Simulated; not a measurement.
# Simulated STM of Pb(331), part 2 of 2

Aim: Tersoff-Hamann images and vacuum spectra of Pb(331).

Plane-wave DFT, PBEsol, built-in PAW (the session's first sound run).

So far, work function, upper face (eV): step 2 (relaxing the slab) 3.88; step 3 (band densities for the images) 3.89.

## (4) Another functional: hamiltonian.xc = "r2scan"

This step: plane-wave DFT, r2SCAN, built-in PAW; Tersoff-Hamann images, but for the change named below.

The geometry is kept and the functional is r2SCAN; other changes against the main runs: but for the change named below files and cutoff 420 → 500.

The input, input.yaml:

```yaml
crystal:
  lattice:
    - [3.50017857, -1.1e-09, 0.0]
    - [-1.7500892825, 7.6284623306, 0.0]
    - [0.0, 0.0, 24.9492551786]
  atoms:
    - { symbol: Pb, position: [0.05263158, 0.10526316, 0.3406915332] }
    - { symbol: Pb, position: [0.736842105, 0.47368421, 0.386208238] }
    - { symbol: Pb, position: [0.4228816093, 0.8483944193, 0.4236472134] }
    - { symbol: Pb, position: [0.1066328675, 0.20965772, 0.4710092463] }
    - { symbol: Pb, position: [0.793379352, 0.5858190386, 0.5149592457] }
    - { symbol: Pb, position: [0.4792485415, 0.9472686645, 0.5632947081] }
    - { symbol: Pb, position: [0.166243011, 0.328092416, 0.6015640678] }
    - { symbol: Pb, position: [0.8449438161, 0.6741521683, 0.6443263981] }
kpoints:
  mp_grid: { grid: [18, 8, 1] }
hamiltonian:
  xc: r2scan
scf:
  occupations: { method: fermi_dirac, width: 0.05 }
  convergence: { dr2_threshold: 1.0e-09 }
  n_extra_bands: 18
efield:
  axis: 3
  dipole_correction: true
  ramp_position: 0.97
  ramp_width: 0.06
output:
  band_densities: [{ e_range: [-1.0, 0] }, { e_range: [0, 1.0] }]
  write_potential: true
  write_density: true
  volumetric_format: npy
```

Started as:

```
dft run input.yaml --threads 4 --pin off --max-ram 12288MiB --backend cpu --events-out ev --progress --plain --runs-dir out
```

Elapsed: 6 min, on 4 threads of Arm Neoverse V1, shared host; peak memory 5.8 GiB; 24 min of CPU time.

Numbers from this step:

```
energy at zero smearing   : -95365.6809 eV
work function, upper face : 3.883 eV
dipole along the normal   : -0.001699 e·Å
decay constant at -1 V    : 1.129 Å⁻¹
decay constant at +1 V    : 1.004 Å⁻¹
```

Tip height over the top atom over a1 and a2. Constant current at the density 7.744e-05 e/Å^3, sample bias -1 V.

Values in Å, 12 rows by 16 columns, each cell a mean:
```
3.22 3.22 3.21 3.19 3.18 3.16 3.15 3.14 3.14 3.15 3.16 3.18 3.19 3.21 3.22 3.22
3.54 3.54 3.52 3.51 3.49 3.48 3.47 3.47 3.47 3.48 3.50 3.51 3.53 3.54 3.55 3.55
3.77 3.75 3.74 3.72 3.71 3.70 3.70 3.70 3.71 3.72 3.74 3.75 3.76 3.77 3.78 3.77
3.86 3.84 3.83 3.81 3.80 3.79 3.80 3.80 3.81 3.83 3.84 3.86 3.87 3.87 3.87 3.87
3.84 3.82 3.81 3.79 3.79 3.79 3.79 3.80 3.81 3.83 3.84 3.85 3.86 3.86 3.86 3.85
3.72 3.70 3.69 3.68 3.68 3.68 3.69 3.70 3.72 3.73 3.74 3.75 3.75 3.75 3.74 3.73
3.49 3.48 3.47 3.47 3.47 3.47 3.48 3.50 3.51 3.52 3.53 3.54 3.54 3.53 3.52 3.51
3.24 3.23 3.22 3.22 3.23 3.23 3.24 3.25 3.26 3.27 3.27 3.27 3.27 3.26 3.26 3.25
2.98 2.98 2.98 2.98 2.98 2.98 2.98 2.99 2.99 2.99 2.99 2.99 2.99 2.99 2.98 2.98
2.80 2.80 2.80 2.80 2.80 2.80 2.79 2.79 2.79 2.78 2.78 2.79 2.79 2.79 2.80 2.80
2.70 2.70 2.70 2.70 2.69 2.69 2.68 2.67 2.67 2.67 2.67 2.68 2.68 2.69 2.69 2.70
2.84 2.84 2.84 2.83 2.82 2.81 2.80 2.79 2.79 2.79 2.79 2.80 2.81 2.83 2.83 2.84
```
Columns: a1 from 0 to 0.963; rows upwards: a2 from 0 to 0.967.

Tip height over the top atom over a1 and a2. Constant current at the density 9.531e-05 e/Å^3, sample bias +1 V.

Values in Å, 12 rows by 16 columns, each cell a mean:
```
3.36 3.35 3.34 3.32 3.30 3.28 3.26 3.25 3.25 3.26 3.28 3.30 3.32 3.34 3.35 3.36
3.62 3.60 3.59 3.57 3.55 3.53 3.52 3.51 3.52 3.53 3.55 3.57 3.59 3.61 3.62 3.62
3.79 3.77 3.76 3.73 3.71 3.70 3.69 3.70 3.71 3.73 3.75 3.77 3.79 3.80 3.80 3.80
3.85 3.83 3.81 3.79 3.77 3.76 3.76 3.77 3.79 3.81 3.83 3.85 3.86 3.87 3.87 3.86
3.80 3.78 3.76 3.74 3.73 3.73 3.74 3.75 3.77 3.79 3.81 3.83 3.84 3.84 3.83 3.82
3.67 3.65 3.64 3.62 3.62 3.62 3.63 3.65 3.67 3.69 3.70 3.71 3.72 3.72 3.71 3.69
3.46 3.45 3.44 3.43 3.43 3.44 3.45 3.46 3.48 3.49 3.50 3.51 3.51 3.50 3.49 3.48
3.25 3.24 3.24 3.24 3.24 3.24 3.25 3.26 3.27 3.27 3.28 3.28 3.27 3.27 3.26 3.26
3.05 3.06 3.06 3.05 3.05 3.05 3.05 3.05 3.04 3.04 3.04 3.04 3.04 3.05 3.05 3.05
2.92 2.92 2.92 2.92 2.91 2.91 2.90 2.89 2.88 2.88 2.88 2.88 2.89 2.90 2.91 2.91
2.88 2.88 2.87 2.87 2.86 2.85 2.84 2.83 2.82 2.82 2.82 2.83 2.84 2.85 2.86 2.87
3.04 3.04 3.03 3.02 3.00 2.98 2.97 2.96 2.95 2.96 2.97 2.98 2.99 3.01 3.02 3.03
```
Columns: a1 from 0 to 0.963; rows upwards: a2 from 0 to 0.967.

The work function comes to 3.88 eV, -0.00 eV from the first level.

## (5) Another functional: hamiltonian.xc = "rpbe"

This step: plane-wave DFT, RPBE, built-in PAW; Tersoff-Hamann images, but for the change named below.

The geometry is kept and the functional is RPBE; other changes against the main runs: but for the change named below files.

Edit input.yaml of step 4 so:

```diff
@@ -17,3 +17,3 @@
 hamiltonian:
-  xc: r2scan
+  xc: rpbe
 scf:
```

Elapsed: 2.6 min, on 4 threads; peak memory 3.8 GiB; 10 min of CPU time.

Numbers from this step:

```yaml
energy_at_zero_smearing: -95372.3536 eV
work_function_upper_face: 3.666 eV
dipole_along_the_normal: -0.001520 e·Å
decay_constant_at_minus_1_v: 1.056 Å⁻¹
decay_constant_at_plus_1_v: 0.9103 Å⁻¹
```

Tip height over the top atom over a1 and a2. Constant current at the density 1.103e-04 e/Å^3, sample bias -1 V.

Values in Å, 12 rows by 16 columns, each cell a mean:
```
3.24 3.24 3.23 3.21 3.19 3.17 3.16 3.15 3.15 3.16 3.18 3.19 3.21 3.23 3.24 3.25
3.57 3.56 3.55 3.53 3.51 3.50 3.49 3.49 3.49 3.50 3.52 3.54 3.56 3.57 3.58 3.58
3.78 3.77 3.75 3.74 3.72 3.71 3.71 3.71 3.72 3.73 3.75 3.76 3.78 3.78 3.79 3.79
3.87 3.86 3.84 3.83 3.81 3.81 3.81 3.82 3.83 3.84 3.86 3.87 3.88 3.88 3.88 3.88
3.85 3.83 3.82 3.81 3.80 3.80 3.80 3.81 3.83 3.84 3.85 3.86 3.87 3.87 3.87 3.86
3.72 3.71 3.69 3.68 3.68 3.68 3.69 3.70 3.72 3.73 3.74 3.75 3.76 3.75 3.75 3.74
3.50 3.49 3.48 3.48 3.48 3.48 3.49 3.50 3.52 3.53 3.54 3.54 3.54 3.54 3.53 3.52
3.23 3.23 3.22 3.22 3.22 3.23 3.24 3.25 3.25 3.26 3.27 3.27 3.27 3.26 3.25 3.24
2.97 2.97 2.97 2.97 2.97 2.97 2.97 2.97 2.97 2.97 2.97 2.97 2.97 2.97 2.97 2.97
2.77 2.77 2.77 2.77 2.76 2.76 2.75 2.75 2.74 2.74 2.74 2.74 2.75 2.75 2.76 2.76
2.67 2.67 2.67 2.66 2.65 2.65 2.63 2.63 2.62 2.62 2.62 2.63 2.64 2.65 2.66 2.66
2.84 2.84 2.83 2.82 2.81 2.79 2.77 2.77 2.76 2.76 2.77 2.79 2.80 2.82 2.83 2.84
```
Columns: a1 from 0 to 0.958; rows upwards: a2 from 0 to 0.963.

Tip height over the top atom over a1 and a2. Constant current at the density 1.711e-04 e/Å^3, sample bias +1 V.

Ten even steps from '_' (2.72 Å) to '@' (3.90 Å):
```
====================----------==================
******++++++++++++++++++++++++++++++++++++******
########******************************##########
%%%%%%################################%%%%%%%%%%
%%%%%%%%%%%%%%%%%%######%%%%%%%%%%%%%%%%%%%%%%%%
@@@@@@@@%%%%%%%%%%%%%%%%%%%%%%%%@@@@@@@@@@@@@@@@
@@@@@@@@@@@@@@%%%%%%%%%%@@@@@@@@@@@@@@@@@@@@@@@@
@@@@@@@@@@@@@@@@@@@@@@@@@@@@@@@@@@@@@@@@@@@@@@@@
@@@@@@@@@@@@@@@@@@@@@@@@@@@@@@@@@@@@@@@@@@@@@@@@
@@@@@@@@@@@@@@%%%%%%@@@@@@@@@@@@@@@@@@@@@@@@@@@@
@@@@@@%%%%%%%%%%%%%%%%%%%%@@@@@@@@@@@@@@@@@@@@@@
%%%%%%%%%%%%%%%%%%%%%%%%%%%%%%%%%%%%@@@@@@%%%%%%
%%########################%%%%%%%%%%%%%%%%%%%%%%
####****************############################
********++++++++********************************
++++++++++++++++++++++++++++++++++++++++++++++++
================================================
------------------------------------------------
::::::::::::::::::::::::::::::::::::::::::::::::
::::::::::::::::................................
................................................
____..__________________________________________
________________________________________________
________________________________________________
............______________________________......
::::::::::::..............................::::::
--------------::::::::::::::::::::::------------
```
Columns: a1 from 0 to 0.958; rows upwards: a2 from 0 to 0.963.

The work function comes to 3.67 eV, -0.22 eV from the first level.

## (6) Another functional: hamiltonian.xc = "hse06"

This step: plane-wave DFT, HSE06, built-in PAW; Tersoff-Hamann images, but for the change named below.

The geometry is kept and the functional is HSE06; other changes against the main runs: but for the change named below files and k-mesh 18×8×1 → 8×4×1.

Edit input.yaml of step 5 so:

```diff
@@ -15,5 +15,5 @@
 kpoints:
-  mp_grid: { grid: [18, 8, 1] }
+  mp_grid: { grid: [8, 4, 1] }
 hamiltonian:
-  xc: rpbe
+  xc: hse06
 scf:
```

Run time: 23 min. Hardware: 4 threads; peak memory 8.7 GiB.

Tip height over the top atom over a1 and a2. Constant current at the density 7.226e-05 e/Å^3, sample bias -1 V.

Values in Å, 12 rows by 16 columns, each cell a mean:
```
3.20 3.19 3.18 3.16 3.14 3.13 3.11 3.11 3.11 3.12 3.13 3.15 3.17 3.18 3.19 3.20
3.50 3.50 3.48 3.46 3.44 3.43 3.42 3.42 3.42 3.43 3.45 3.47 3.49 3.50 3.51 3.51
3.72 3.71 3.69 3.68 3.66 3.65 3.64 3.65 3.66 3.67 3.69 3.70 3.72 3.73 3.73 3.73
3.83 3.82 3.80 3.79 3.77 3.77 3.77 3.77 3.79 3.80 3.82 3.83 3.84 3.85 3.85 3.84
3.84 3.82 3.81 3.79 3.78 3.78 3.79 3.80 3.81 3.83 3.84 3.85 3.86 3.86 3.86 3.85
3.74 3.73 3.71 3.70 3.70 3.70 3.71 3.72 3.74 3.75 3.76 3.77 3.78 3.77 3.77 3.76
3.56 3.55 3.54 3.53 3.53 3.54 3.55 3.56 3.57 3.58 3.59 3.60 3.60 3.60 3.59 3.58
3.32 3.32 3.31 3.31 3.31 3.31 3.32 3.33 3.34 3.35 3.36 3.36 3.36 3.35 3.34 3.33
3.07 3.07 3.07 3.07 3.07 3.07 3.07 3.08 3.08 3.08 3.08 3.08 3.08 3.08 3.08 3.07
2.87 2.87 2.87 2.87 2.87 2.87 2.86 2.86 2.86 2.86 2.86 2.86 2.86 2.87 2.87 2.87
2.77 2.77 2.77 2.76 2.76 2.75 2.74 2.74 2.73 2.73 2.74 2.74 2.75 2.76 2.76 2.77
2.87 2.87 2.87 2.86 2.84 2.83 2.82 2.81 2.81 2.81 2.82 2.83 2.84 2.85 2.87 2.87
```
Columns: a1 from 0 to 0.958; rows upwards: a2 from 0 to 0.963.

The work function comes to 3.86 eV, -0.03 eV from the first level.

## (7) The same run with other settings

This step: plane-wave DFT, PBEsol, built-in PAW; Tersoff-Hamann images.

A run with a changed input: it repeats the earlier run that gave the images with kpoints.mp_grid.grid from [18, 8, 1] to [5, 2, 1]; its output block differs too.

Edit input.yaml of step 6 so:

```diff
@@ -15,5 +15,5 @@
 kpoints:
-  mp_grid: { grid: [8, 4, 1] }
+  mp_grid: { grid: [5, 2, 1] }
 hamiltonian:
-  xc: hse06
+  xc: pbesol
 scf:
```

It took 12 s on 4 threads; peak memory 1.3 GiB; 45 s of CPU time.

```tsv
quantity	this run	earlier run	difference
work function, upper face (eV)	3.910	3.886	0.025
dipole along the normal (e·Å)	-0.002690	-0.001668	-0.0010
decay constant at -1 V (Å⁻¹)	1.130	1.104	0.026
corrugation at -1 V, setpoint from 3.5 Å (Å)	1.178	1.269	-0.091
decay constant at +1 V (Å⁻¹)	1.023	0.9682	0.055
corrugation at +1 V, setpoint from 3.5 Å (Å)	1.084	1.173	-0.090
```

What moves beyond 0.01 in its unit (for the dipole 0.5 % and 5e-5 e·Å, for corrugations under 0.1 Å a tenth of their size): dipole along the normal (-0.00102 e·Å), corrugation at -1 V, setpoint from 3.5 Å (-0.0909 Å), corrugation at +1 V, setpoint from 3.5 Å (-0.0897 Å), decay constant at +1 V (+0.0549 Å⁻¹) and decay constant at -1 V (+0.0259 Å⁻¹), among others.

The change shows in the results, which are not taken further.

## (8) A changed input

Another changed input: it repeats the earlier run that gave the images with basis.ecutwfc to 40.4 Ry, scf.eigensolver.kind to davidson and basis.precision to f64; its output block differs too.

Edit input.yaml of step 7 so:

```diff
@@ -15,3 +15,3 @@
 kpoints:
-  mp_grid: { grid: [5, 2, 1] }
+  mp_grid: { grid: [18, 8, 1] }
 hamiltonian:
@@ -22,2 +22,3 @@
   n_extra_bands: 18
+  eigensolver: { kind: davidson }
 efield:
@@ -32 +33,4 @@
   volumetric_format: npy
+basis:
+  ecutwfc: "40.4 Ry"
+  precision: f64
```

Run time: 6.9 min. Hardware: 4 threads; peak memory 4.8 GiB.

This step gave:

| Property | Result |
| --- | --- |
| energy at zero smearing | -94038.1093 eV |
| work function, upper face | 3.886 eV |
| dipole along the normal | -0.001664 e·Å |
| decay constant at -1 V | 1.104 Å⁻¹ |
| decay constant at +1 V | 0.9681 Å⁻¹ |

Tip height over the top atom over a1 and a2. Constant current at the density 8.684e-05 e/Å^3, sample bias -1 V.

Ten even steps from '_' (2.62 Å) to '@' (3.89 Å), each cell a mean:
```
========--------------------------------------========
++++++++++++++++++++++========++++++++++++++++++++++++
####******************************************########
%%%%%%%%%%############################%%%%%%%%%%%%%%%%
@@%%%%%%%%%%%%%%%%%%%%%%%%%%%%%%%%%%%%%%%%%%@@@@@@@@@@
@@@@@@@@@@@@@@@@@@@@@@@@@@@@@@@@@@@@@@@@@@@@@@@@@@@@@@
@@@@@@@@@@@@@@@@@@@@@@@@@@@@@@@@@@@@@@@@@@@@@@@@@@@@@@
@@@@@@@@@@@@@@@@@@@@@@@@@@@@@@@@@@@@@@@@@@@@@@@@@@@@@@
@@@@@@@@@@@@@@@@@@@@@@@@@@@@@@@@@@@@@@@@@@@@@@@@@@@@@@
@@@@%%%%%%%%%%%%%%%%%%%%%%%%@@@@@@@@@@@@@@@@@@@@@@@@@@
%%%%%%%%%%%%%%%%%%%%%%%%%%%%%%%%%%%%%%%%%%%%%%%%%%%%%%
######################################################
******************************************************
++++++++++++++++++++++++++++++++++++++++++++++++++++++
----------------------==============================--
::::::::::::::::::::::::::::------------------::::::::
......................................................
........................__________________............
______________________________________________________
______________________________________________________
______________________________________________________
::::::::::::..................................::::::::
```
Columns: a1 from 0 to 0.963; rows upwards: a2 from 0 to 0.967.

Tip height over the top atom over a1 and a2. Constant current at the density 1.273e-04 e/Å^3, sample bias +1 V.

Ten even steps from '0' (2.73 Å) to '9' (3.89 Å), each cell a mean:
```
444444444444333444444444444
666666555555555555555666666
777777766666666666777777777
888888887777777788888888888
999988888888888888899999999
999999998888899999999999999
999999999999999999999999999
999999999999999999999999999
999888888888889999999999999
888888888888888888888888888
777777777777777778888888877
666666666666666666667666666
555555555555555555555555555
444444444444444444444444444
333333333333333333333333333
222222222222222222222222222
111111111111111111111111111
000000000000000000000000000
000000000000000000000000000
000000000000000000000000000
111111111111000000111111111
333322222222222222222222233
```
Columns: a1 from 0 to 0.963; rows upwards: a2 from 0 to 0.967.

```tsv
quantity	this run	earlier run	difference
work function, upper face (eV)	3.886	3.886	-3.9e-5
dipole along the normal (e·Å)	-0.001664	-0.001668	4.1e-6
decay constant at -1 V (Å⁻¹)	1.104	1.104	-1.3e-4
corrugation at -1 V, setpoint from 3.5 Å (Å)	1.270	1.269	7.9e-4
decay constant at +1 V (Å⁻¹)	0.9681	0.9682	-1.5e-4
corrugation at +1 V, setpoint from 3.5 Å (Å)	1.173	1.173	-2.8e-4
```

Nothing in the table moves by 0.01 in its unit (for the dipole 0.5 % and 5e-5 e·Å).

## (9) Summary of results

| Item | Value |
| --- | --- |
| work function | 3.89 eV |
| filled states, sample bias -0.3 V, setpoint the mean density at 3.5 Å | corrugation 1.6 Å, highest over Pb |
| filled states, sample bias -1 V, setpoint the mean density at 3.5 Å | corrugation 1.3 Å, highest over Pb |
| filled states, sample bias -2 V, setpoint the mean density at 3.5 Å | corrugation 1.2 Å, highest over Pb |
| empty states, sample bias +0.3 V, setpoint the mean density at 3.5 Å | corrugation 1.4 Å, highest over Pb |
| empty states, sample bias +1 V, setpoint the mean density at 3.5 Å | corrugation 1.2 Å, highest over Pb |
| empty states, sample bias +2 V, setpoint the mean density at 3.5 Å | corrugation 1.3 Å, highest over Pb |

The bright spots lie over Pb in the filled states and over Pb in the empty states, with corrugations from 1.2 to 1.6 Å. Between 3 and 5 Å the density falls as exp(−2κz) with κ from 0.85 to 1.13 Å⁻¹, so the current drops by a factor of 5.5 to 9.6 per ångström. On this stepped face the corrugation is mostly the profile of the step. The Tersoff-Hamann model takes an s-wave tip and leaves out forces between tip and sample. The in-plane cell was held at the value typed in, not relaxed. Spin-orbit coupling is left out, which matters for the bands of elements this heavy.

[Logs are printed without paths, hosts, clocks, repeated set-up lines and the standing remarks that a program may print on its own settings, such as how far it seeks lower states.]

[Hosts, paths, dates, database ids (printed as entryN), source tags and the programs' standing remarks are cut or masked in the printed files.]
